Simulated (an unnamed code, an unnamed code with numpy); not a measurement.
## Zn4Se3S (ordered alloy, x = 0.75, cubic ordering, run in its primitive cell, cell built by hand): Seebeck coefficient, 900 K against p-type doping, fitted and tested on a withheld row

The structure was built from a prototype and need not be the compound's stable phase.

System: Zn4Se3S (ordered alloy, x = 0.75, cubic ordering, run in its primitive cell, cell built by hand), 3 Se, 1 S and 4 Zn in the cell, space group P-43m. Cell as run: a = 5.597, b = 5.597, c = 5.597 Å, angles 90.0, 90.0, 90.0°, 8 atoms.

Method: DFT r2SCAN, scalar-relativistic, plane waves, PAW; PAW set soft_1 (unnamed code). Settings shared by all rows: cutoff 500 eV. The valence top is 3-fold degenerate, so holes have several branches whose masses depend on direction. Spin–orbit coupling, left out here, would split a branch off, which lowers the hole density of states and the p-type Seebeck coefficient. Semilocal functionals usually give gaps that are too small, and light masses that are too light along with them. Spin–orbit coupling is left out, which can shift and split bands of the heavier elements.

Boltzmann transport in rigid bands with a constant relaxation time, without phonon drag. Mean of the diagonal.

Computed values, one withheld:

```csv
p-type doping (cm⁻³),"Seebeck coefficient, 900 K (μV/K)"
1.000e17,935.9
1.000e18,737.5
3.000e18,642.9
1.000e19,?
3.000e19,445.2
1.000e20,343.2
3.000e20,253.4
1.000e21,164.4
```

Choose a law, fit it, and give the withheld Seebeck coefficient, 900 K (p-type doping = 1.000e19 cm⁻³).

**Law.** For a non-degenerate semiconductor the Seebeck coefficient moves by (k/e) ln 10 = 198 μV/K for each decade of carriers, a straight line in log10 n. Only rows with |S| over 200 μV/K (a picked bound, near the onset of degeneracy) and past any maximum of |S| are used. In symbols, S = c0 + c1 log10 n, with Seebeck coefficient, 900 K in μV/K.

**Fit.** Least squares on 6 rows: the means are 18.9052 for log10 n and 559.683 for the value; the sums about the means are Sxx = 8.62863 and Sxy = -1697.24. So c1 = Sxy/Sxx = -196.699 and c0 = 559.683 − c1 × 18.9052 = 4278.32.

```csv
p-type doping (cm⁻³),log10 n,computed,fit,computed − fit
1.000e17,17,935.9,934.44,1.46
1.000e18,18,737.5,737.74,-0.24
3.000e18,18.477,642.9,643.91,-1.01
3.000e19,19.477,445.2,447.21,-2.01
1.000e20,20,343.2,344.34,-1.14
3.000e20,20.477,253.4,250.51,2.89
```

The slope is -197 μV/K a decade, 99 % of the non-degenerate 198.

**Prediction.** At p-type doping = 1.000e19 cm⁻³, log10 n = 19, so the law predicts 541.04 μV/K. The computed value is 539.3 μV/K, 1.74 below the prediction (0.3 % of it). The row lies between fitted rows, so this is an interpolation. The miss is about equal to the rms residual of the fit, 1.68.

Measured cost of this study's runs, whether or not they are used above (unnamed code, r2SCAN, Zn4Se3S, 8 atoms, k-mesh 4×4×4, cutoff 500 eV), all on 4 threads of Intel Xeon at 2.50GHz (Skylake/Cascade Lake), shared host:

| run | dense mesh | runs | wall time |
| --- | --- | --- | --- |
| SCF | – | 1 | 12 s |
| cell relaxation | – | 2 | 28 to 67 s each |
| SCF, dense-mesh levels and bands, from a saved state | 8×8×8 | 1 | 50 s |
| SCF and states at listed k-points, from a saved state | – | 1 | 93 s |

Each time is that of one step. Some steps read the files of earlier runs, which need not all be listed here.

[Launcher and loader lines and one remark on files are left out of these logs.]

[Logs are printed without paths, hosts, clocks, repeated set-up lines and the standing remarks that a program may print on its own settings, such as how far it seeks lower states.]

[Hosts, paths, dates, database ids (printed as entryN), source tags and the programs' standing remarks are cut or masked in the printed files.]
